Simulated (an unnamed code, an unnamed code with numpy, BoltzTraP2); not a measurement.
# Strain and the band edges of LiLaO2 (invented, alpha-NaFeO2 type), part 2 of 2

What does a small strain do to the gap and valleys of LiLaO2 (invented, alpha-NaFeO2 type)? The cell was relaxed beforehand at this level; its volume lies 21.3 % over that of the starting entry.

unnamed code; DFT PBE, scalar-relativistic, plane waves, PAW.

So far. Step 5 (Strained cell: uniform, -0.5 %): The pressure is 1.16 GPa.

## (8) Strained cell: along z, +0.5 %

A stretch along z gives the potentials and stresses for that axis.

The cell differs from the one that the last finished run ended in (a 5.524 → 5.550 Å, b 5.524 → 5.550 Å, c 5.527 → 5.550 Å).

Contents of input.yaml:

```yaml
crystal:
  lattice:
    - [1.8198819584, 1.0507093386, 5.1370040382]
    - [-1.8198819584, 1.0507093386, 5.1370040382]
    - [0.0, -2.1014186772, 5.1370040382]
  atoms:
    - { symbol: Li, position: [1.0, 0.0, 0.0] }
    - { symbol: La, position: [0.5, 0.5, 0.5] }
    - { symbol: O, position: [0.2467036972, 0.2467036972, 0.2467036972] }
    - { symbol: O, position: [0.7532963028, 0.7532963028, 0.7532963028] }
kpoints:
  mp_grid: { grid: [6, 6, 6] }
hamiltonian:
  xc: pbe
scf:
  occupations: { method: gaussian, width: 0.01 }
  n_extra_bands: 7
output:
  forces: true
  stress: true
  eigenvalues: true
  eigenstates:
    kpoints:
      - [0.0, 0.5, 0.5]
      - [0.5, 0.0, 0.5]
      - [0.5, 0.5, 0.0]
      - [0.0, 0.0, 0.0]
      - [0.0, 0.0, 0.5]
      - [0.0, 0.5, 0.0]
      - [0.5, 0.0, 0.0]
  write_potential: true
  volumetric_format: npy
relax:
  adjacent_minimum: "off"
  f_tol: 0.002
  max_steps: 30
```

Run with:

```sh
$ dft run input.yaml --threads 2 --pin off --max-ram 5120MiB --backend cpu --events-out ev --progress --plain --runs-dir out
```

Numbers of over 12 decimals in the logs are rounded to 6 here.

The program printed:

```text
[...]
Crystal: 4 atoms, lattice volume = 58.937 Å³
Basis set: ecut = 420 eV, 1157 PW (Γ), FFT grids on a1−a2, a2, −a2+a3, exchange–correlation on 50×80×50 points (8 copies of the dense FFT grid, shifted against one another)
Bands: 20, of which v1, the nominal top of the filled ones, is band 13 counted from 1 (12 counted from 0)
Symmetry: 12 space group operations
[...]
--- Relaxed structure (4 steps of the walk, 3 accepted, 0 SCFs on fresh bases) ---
  F+E_penalty+E_count = -7595.20646194 eV   max|allowed force component| = 6.841e-5 eV/Å
  atoms:
    - { symbol: Li, position: [1.0, 1.1102230246251565e-16, 0.0] }
    - { symbol: La, position: [0.5, 0.5, 0.5] }
    - { symbol: O, position: [0.246453, 0.246453, 0.246453] }
    - { symbol: O, position: [0.753547, 0.753547, 0.753547] }
[key lines of the parts left out:]
SCF converged after 4 iterations
Free energy (F): -7595.206462 eV
Fermi energy:    9.139609 eV
P = ⅓ Tr σ = -0.2149 GPa (-2.149 kbar)
```

Elapsed: 4.4 s, on 2 threads of Arm Neoverse V2, shared host; peak memory 0.36 GiB; 8.3 s of CPU time.

From the run's Fermi level; bands 1 to 13 are filled. Levels at the listed points:

```
 k1   k2   k3  band 11 (eV)  band 12 (eV)  band 13 (eV)  band 14 (eV)  band 15 (eV)  band 16 (eV)
  0  0.5  0.5        -2.906        -2.612        -2.609         2.043         3.021          3.08
0.5    0  0.5        -2.906        -2.612        -2.609         2.043         3.021          3.08
0.5  0.5    0        -2.906        -2.612        -2.609         2.043         3.021          3.08
  0    0    0         -2.67         -2.67        -2.582         2.344         2.735         3.384
  0    0  0.5        -3.122        -2.284        -2.043         2.397         3.066         3.111
  0  0.5    0        -3.122        -2.284        -2.043         2.397         3.066         3.111
0.5    0    0        -3.122        -2.284        -2.043         2.397         3.066         3.111
```

## (9) Strained cell: along z, -0.5 %

The same strain reversed: the difference of the two runs gives the linear term.

The cell differs from the one that the last finished run ended in (a 5.550 → 5.503 Å, b 5.550 → 5.503 Å, c 5.550 → 5.503 Å, α 38.3 → 38.6°, β 38.3 → 38.6°, γ 38.3 → 38.6°).

Edit input.yaml of step 8 so:

```diff
@@ -2,5 +2,5 @@
   lattice:
-    - [1.8198819584, 1.0507093386, 5.1370040382]
-    - [-1.8198819584, 1.0507093386, 5.1370040382]
-    - [0.0, -2.1014186772, 5.1370040382]
+    - [1.8198819584, 1.0507093386, 5.0858895701]
+    - [-1.8198819584, 1.0507093386, 5.0858895701]
+    - [0.0, -2.1014186772, 5.0858895701]
   atoms:
```

The program printed:

```text
[...]
Crystal: 4 atoms, lattice volume = 58.350 Å³
Basis set: ecut = 420 eV, 1145 PW (Γ), FFT grids on a1−a2, a2, −a2+a3, exchange–correlation on 50×80×50 points (8 copies of the dense FFT grid, shifted against one another)
Bands: 20, of which v1, the nominal top of the filled ones, is band 13 counted from 1 (12 counted from 0)
Symmetry: 12 space group operations
[...]
--- Relaxed structure (4 steps of the walk, 3 accepted, 0 SCFs on fresh bases) ---
  F+E_penalty+E_count = -7595.20649112 eV   max|allowed force component| = 1.609e-4 eV/Å
  atoms:
    - { symbol: Li, position: [1.0, 0.0, 0.0] }
    - { symbol: La, position: [0.5, 0.5, 0.500000] }
    - { symbol: O, position: [0.246966, 0.246966, 0.246966] }
    - { symbol: O, position: [0.753034, 0.753034, 0.753034] }
[key lines of the parts left out:]
SCF converged after 3 iterations
Free energy (F): -7595.206491 eV
Fermi energy:    9.263271 eV
P = ⅓ Tr σ = 0.2111 GPa (2.111 kbar)
```

Elapsed: 4.1 s, on 2 threads; peak memory 0.36 GiB; 7.7 s of CPU time.

From the run's Fermi level; bands 1 to 13 are filled. Levels at the listed points:

```csv
k1,k2,k3,band 11 (eV),band 12 (eV),band 13 (eV),band 14 (eV),band 15 (eV),band 16 (eV)
0,0.5,0.5,-2.927,-2.637,-2.606,2.04,3.022,3.085
0.5,0,0.5,-2.927,-2.637,-2.606,2.04,3.022,3.085
0.5,0.5,0,-2.927,-2.637,-2.606,2.04,3.022,3.085
0,0,0,-2.685,-2.685,-2.567,2.394,2.736,3.389
0,0,0.5,-3.143,-2.287,-2.04,2.409,3.068,3.119
0,0.5,0,-3.143,-2.287,-2.04,2.409,3.068,3.119
0.5,0,0,-3.143,-2.287,-2.04,2.409,3.068,3.119
```

## (10) Deformation potentials

Levels of different cells share no zero. Differences between bands need none; single edges are taken against a deep semicore band.

This step: DFT PBE, scalar-relativistic, plane waves, PAW (unnamed code with numpy post-processing).

This step gave:

- modulus for uniform scaling (Voigt): 75.3 GPa
- conduction volume potential: 7.688 eV, from the deepest semicore band
- valence volume potential: 2.931 eV, from the deepest semicore band
- longitudinal constants: 165.5, 165.5, 64.3 GPa, along x, y and z of the run's Cartesian frame, ions relaxed
- effective acoustic potentials: 7.67, 2.79 eV, electrons and holes, as the scattering model takes them: the volume part, with a shear part where a uniaxial potential or b and d were obtained; below cubic symmetry the r.m.s. over the strain directions that were run, each counted once
- bulk modulus: 55.6 GPa
- volume deformation potential of the gap: 4.757 eV, dE_gap/dlnV
- pressure coefficient of the gap: -40.7 meV/GPa

Central differences at +-0.005; hydro per unit volume strain; mean over a degenerate set; potential at the nuclei: smooth potential under a Gaussian of 0.2 Å, mean over atoms; neither reference gives absolute potentials. Deformation, by row:

```
strain        band  point  kx (Å⁻¹)  ky (Å⁻¹)  kz (Å⁻¹)  dE/d(strain), from the electrostatic potential at the nuclei (eV)  the same from the deepest semicore band (eV)  lowest branch less the mean (eV)  highest branch less the mean (eV)
 hydro  conduction      F     0.863     0.498     -0.41                                                                  -                                         7.688                                 -                                  -
 hydro  conduction      Γ         0         0         0                                                                  -                                        -2.173                                 -                                  -
 hydro     valence      L         0     0.997    -0.205                                                                  -                                         2.931                                 -                                  -
    xx  conduction      F     0.863     0.498     -0.41                                                                  -                                         9.048                                 -                                  -
    xx  conduction      F         0    -0.997     -0.41                                                                  -                                         13.23                                 -                                  -
    xx  conduction      Γ         0         0         0                                                                  -                                        -1.706                                 -                                  -
    xx     valence      L         0     0.997    -0.205                                                                  -                                         3.862                                 -                                  -
    xx     valence      L     0.863    -0.498    -0.205                                                                  -                                         3.491                                 -                                  -
    zz  conduction      F     0.863     0.498     -0.41                                                                  -                                         2.195                                 -                                  -
    zz  conduction      Γ         0         0         0                                                                  -                                        -3.098                                 -                                  -
    zz     valence      L         0     0.997    -0.205                                                                  -                                         1.583                                 -                                  -
```

One per cent more volume, by uniform scaling, moves the gap of 4.08 eV by +48 meV.

## (11) Summary of results

```yaml
modulus_for_uniform_scaling_voigt: 75.3 GPa
conduction_volume_potential: 7.688 eV, from the deepest semicore band
valence_volume_potential: 2.931 eV, from the deepest semicore band
longitudinal_constants: 165.5, 165.5, 64.3 GPa, along x, y and z of the run's Cartesian frame, ions relaxed
effective_acoustic_potentials: 7.67, 2.79 eV, electrons and holes, as the scattering model takes them: the volume part, with a shear part where a uniaxial potential or b and d were obtained; below cubic symmetry the r.m.s. over the strain directions that were run, each counted once
bulk_modulus: 55.6 GPa
volume_deformation_potential_of_the_gap: 4.757 eV, dE_gap/dlnV
pressure_coefficient_of_the_gap: -40.7 meV/GPa
```

What this shows: The gap changes by 4.76 eV per unit of uniform volume strain, and by -41 meV per GPa of hydrostatic pressure. Uniform shrinking of the cell narrows the gap. Pressure strains the axes unevenly, the soft one most, so the pressure coefficient follows from the strain along each axis and is not the volume potential over the bulk modulus. Differences between bands need no reference. Shifts of a single edge depend on the reference, and the one used here is not absolute. Spin–orbit coupling is left out, which can shift and split bands of the heavier elements. The structure was built on a prototype and is not known to exist; its stability against other structures was not tested. A zone-centre mode is imaginary: this structure is unstable and would distort. Heavy hole masses rest on level differences of a few meV, which the changing plane-wave count disturbs at this cutoff; they can be off by a quarter. Below cubic symmetry pressure strains the axes unequally, so the pressure coefficient is built from the potentials along the axes and differs from −a/B.

[Launcher and loader lines and one remark on files are left out of these logs.]

[Logs are printed without paths, hosts, clocks, repeated set-up lines and the standing remarks that a program may print on its own settings, such as how far it seeks lower states.]

[Hosts, paths, dates, database ids (printed as entryN), source tags and the programs' standing remarks are cut or masked in the printed files.]
